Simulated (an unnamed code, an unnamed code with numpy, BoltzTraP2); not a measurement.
# NaLaTe2 (invented, CuAu-ordered zincblende type): deformation potentials from strained cells, part 2 of 2

Aim: how do the band edges of NaLaTe2 (invented, CuAu-ordered zincblende type) move and split under small strains? The cell was relaxed beforehand at this level; its volume lies 16.9 % under that of the starting entry.

unnamed code; DFT PBEsol, scalar-relativistic, plane waves, PAW.

So far. Step 5 (Strained cell: uniform, -0.5 %): The pressure is 0.29 GPa.

## Step 8: Strained cell: along z, +0.5 %

A stretch along z gives the potentials and stresses for that axis.

The cell differs from the one that the last finished run ended in (a 4.983 → 5.008 Å, c 7.169 → 7.204 Å).

Input file input.yaml:

```yaml
crystal:
  lattice:
    - [5.00846144, 0.0, 0.0]
    - [0.0, 5.00846144, 0.0]
    - [0.0, 0.0, 7.2044236854]
  atoms:
    - { symbol: Na, position: [0.0, 0.0, 0.0] }
    - { symbol: La, position: [0.5, 0.5, 0.5] }
    - { symbol: Te, position: [0.0, 0.5, 0.2540236538] }
    - { symbol: Te, position: [0.5, 0.0, 0.7459763462] }
kpoints:
  mp_grid: { grid: [4, 4, 4] }
hamiltonian:
  xc: pbesol
scf:
  occupations: { method: gaussian, width: 0.01 }
  n_extra_bands: 8
output:
  forces: true
  stress: true
  eigenvalues: true
  eigenstates:
    kpoints:
      - [0.0, 0.0, 0.0]
      - [-0.384017601, -0.384017601, 0.0]
      - [-0.384017601, 0.384017601, 0.0]
      - [0.0, 0.0, 0.5]
  write_potential: true
  volumetric_format: npy
relax:
  adjacent_minimum: "off"
  f_tol: 0.002
  max_steps: 30
```

On the command line:

```sh
dft run input.yaml --threads 2 --pin off --max-ram 5120MiB --backend cpu --events-out ev --progress --plain --runs-dir out
```

Numbers of over 12 decimals in the logs are rounded to 6 here.

What it wrote:

```text
[...]
Crystal: 4 atoms, lattice volume = 180.721 Å³
Basis set: ecut = 420 eV, 3549 PW (Γ), exchange–correlation on 72×72×100 points (8 copies of the dense FFT grid, shifted against one another)
Bands: 34, of which v1, the nominal top of the filled ones, is band 26 counted from 1 (25 counted from 0)
Symmetry: 8 space group operations
[...]
k-point 17: bands = [... 22 lower, 2.4874, 2.7096, 3.0740, 3.0740, 5.9714, 5.9714, 6.0448, 6.0607, ... 4 higher]
--- Relaxed structure (4 steps of the walk, 4 accepted, 0 SCFs on fresh bases) ---
  F+E_penalty+E_count = -21444.33225827 eV   max|allowed force component| = 1.913e-5 eV/Å
  atoms:
    - { symbol: Na, position: [0, 0.0, 0.0] }
    - { symbol: La, position: [0.5, 0.5, 0.5] }
    - { symbol: Te, position: [0, 0.5, 0.254715] }
    - { symbol: Te, position: [0.5, 0.0, 0.745285] }
[key lines of the parts left out:]
SCF converged after 2 iterations
Free energy (F): -21444.332258 eV
Fermi energy:    4.552812 eV
P = ⅓ Tr σ = -0.0865 GPa (-0.865 kbar)
```

Run time: 6.5 s. Hardware: 2 threads of AMD EPYC 9R45, shared host; peak memory 0.54 GiB.

From the run's Fermi level; bands 1 to 26 are filled. Levels at the listed points:

```
    k1      k2   k3  band 24 (eV)  band 25 (eV)  band 26 (eV)  band 27 (eV)  band 28 (eV)  band 29 (eV)
     0       0    0        -1.888        -1.214        -1.214         1.061         1.462         1.537
-0.384  -0.384    0        -1.639        -1.579        -1.388         1.245         1.353         1.522
-0.384   0.384    0        -1.639        -1.579        -1.388         1.245         1.353         1.522
     0       0  0.5         -2.11        -1.061        -1.061         1.329         1.488         1.535
```

## Step 9: Strained cell: along z, -0.5 %

The opposite sign, so that central differences cancel the even orders.

The cell differs from the one that the last finished run ended in (c 7.204 → 7.133 Å).

Changes to input.yaml since step 8:

```diff
@@ -4,3 +4,3 @@
     - [0.0, 5.00846144, 0.0]
-    - [0.0, 0.0, 7.2044236854]
+    - [0.0, 0.0, 7.1327378776]
   atoms:
```

What it wrote:

```text
[...]
Crystal: 4 atoms, lattice volume = 178.922 Å³
Basis set: ecut = 420 eV, 3547 PW (Γ), exchange–correlation on 72×72×96 points (8 copies of the dense FFT grid, shifted against one another)
Bands: 34, of which v1, the nominal top of the filled ones, is band 26 counted from 1 (25 counted from 0)
Symmetry: 8 space group operations
[...]
--- Relaxed structure (4 steps of the walk, 4 accepted, 0 SCFs on fresh bases) ---
  F+E_penalty+E_count = -21444.33221415 eV   max|allowed force component| = 1.321e-5 eV/Å
  atoms:
    - { symbol: Na, position: [0, 0.0, 0.0] }
    - { symbol: La, position: [0.500000, 0.500000, 0.500000] }
    - { symbol: Te, position: [0, 0.500000, 0.253262] }
    - { symbol: Te, position: [0.500000, 0.0, 0.746738] }
[key lines of the parts left out:]
SCF converged after 2 iterations
Free energy (F): -21444.332214 eV
Fermi energy:    4.635437 eV
P = ⅓ Tr σ = 0.0888 GPa (0.888 kbar)
```

It took 6.4 s on 2 threads; peak memory 0.53 GiB.

From the run's Fermi level; bands 1 to 26 are filled. Levels at the listed points:

```
    k1      k2   k3  band 24 (eV)  band 25 (eV)  band 26 (eV)  band 27 (eV)  band 28 (eV)  band 29 (eV)
     0       0    0         -1.88        -1.234        -1.234         1.069         1.468         1.548
-0.384  -0.384    0        -1.647        -1.578        -1.377         1.238         1.352          1.53
-0.384   0.384    0        -1.647        -1.578        -1.377         1.238         1.352          1.53
     0       0  0.5        -2.125        -1.069        -1.069         1.341         1.498         1.546
```

## Step 10: Deformation potentials

Levels of different cells share no zero. Differences between bands need none; single edges are taken against the potential at the nuclei and a deep semicore band.

This step: DFT PBEsol, scalar-relativistic, plane waves, PAW (unnamed code with numpy post-processing).

Numbers from this step:

- modulus for uniform scaling (Voigt): 18.6 GPa
- conduction volume potential: 2.272 eV, from the deepest semicore band
- valence volume potential: 2.475 eV, from the deepest semicore band
- longitudinal constants: 24.3, 24.3, 18.2 GPa, along x, y and z of the run's Cartesian frame, ions relaxed
- effective acoustic potentials: 2.32, 3.36 eV, electrons and holes, as the scattering model takes them: the volume part, with a shear part where a uniaxial potential or b and d were obtained; below cubic symmetry the r.m.s. over the strain directions that were run, each counted once
- bulk modulus: 17.9 GPa
- volume deformation potential of the gap: -0.203 eV, dE_gap/dlnV
- pressure coefficient of the gap: 57.8 meV/GPa

Central differences at +-0.005; hydro per unit volume strain; mean over a degenerate set; potential at the nuclei: smooth potential under a Gaussian of 0.2 Å, mean over atoms; neither reference gives absolute potentials. Deformation, by row:

```
strain        band     point  kx (Å⁻¹)  ky (Å⁻¹)  kz (Å⁻¹)  dE/d(strain), from the electrostatic potential at the nuclei (eV)  the same from the deepest semicore band (eV)  lowest branch less the mean (eV)  highest branch less the mean (eV)
 hydro  conduction         Γ         0         0         0                                                              0.576                                         2.272                                 -                                  -
 hydro  conduction  Γ-M 0.77    -0.482    -0.482         0                                                              1.022                                         2.718                                 -                                  -
 hydro     valence         Z         0         0    -0.438                                                              0.779                                         2.475                                 0                                  0
    xx  conduction         Γ         0         0         0                                                              0.785                                         2.283                                 -                                  -
    xx  conduction  Γ-M 0.77    -0.482    -0.482         0                                                              0.701                                         2.199                                 -                                  -
    xx     valence         Z         0         0    -0.438                                                              0.309                                         1.807                            -2.087                              2.087
    zz  conduction         Γ         0         0         0                                                              0.188                                         2.348                                 -                                  -
    zz  conduction  Γ-M 0.77    -0.482    -0.482         0                                                              1.659                                         3.819                                 -                                  -
    zz     valence         Z         0         0    -0.438                                                              1.707                                         3.867                                 0                                  0
```

One per cent more volume, by uniform scaling, moves the gap of 2.13 eV by -2 meV.

## Step 11: Results

* modulus for uniform scaling (Voigt): 18.6 GPa
* conduction volume potential: 2.272 eV, from the deepest semicore band
* valence volume potential: 2.475 eV, from the deepest semicore band
* longitudinal constants: 24.3, 24.3, 18.2 GPa, along x, y and z of the run's Cartesian frame, ions relaxed
* effective acoustic potentials: 2.32, 3.36 eV, electrons and holes, as the scattering model takes them: the volume part, with a shear part where a uniaxial potential or b and d were obtained; below cubic symmetry the r.m.s. over the strain directions that were run, each counted once
* bulk modulus: 17.9 GPa
* volume deformation potential of the gap: -0.203 eV, dE_gap/dlnV
* pressure coefficient of the gap: 57.8 meV/GPa

What this shows: The gap changes by -0.20 eV per unit of uniform volume strain, and by 58 meV per GPa of hydrostatic pressure. The gap hardly moves with uniform scaling of the cell. Pressure strains the axes unevenly, so the pressure coefficient follows from the strain along each axis and is not the volume potential over the bulk modulus. Differences between bands need no reference. Shifts of a single edge depend on the reference, and neither one used here is absolute. Spin–orbit coupling is left out, which can shift and split bands of the heavier elements. The structure was built on a prototype and is not known to exist; its stability against other structures was not tested. Below cubic symmetry pressure strains the axes unequally, so the pressure coefficient is built from the potentials along the axes and differs from −a/B.

[Launcher and loader lines and one remark on files are left out of these logs.]

[Logs are printed without paths, hosts, clocks, repeated set-up lines and the standing remarks that a program may print on its own settings, such as how far it seeks lower states.]

[Hosts, paths, dates, database ids (printed as entryN), source tags and the programs' standing remarks are cut or masked in the printed files.]
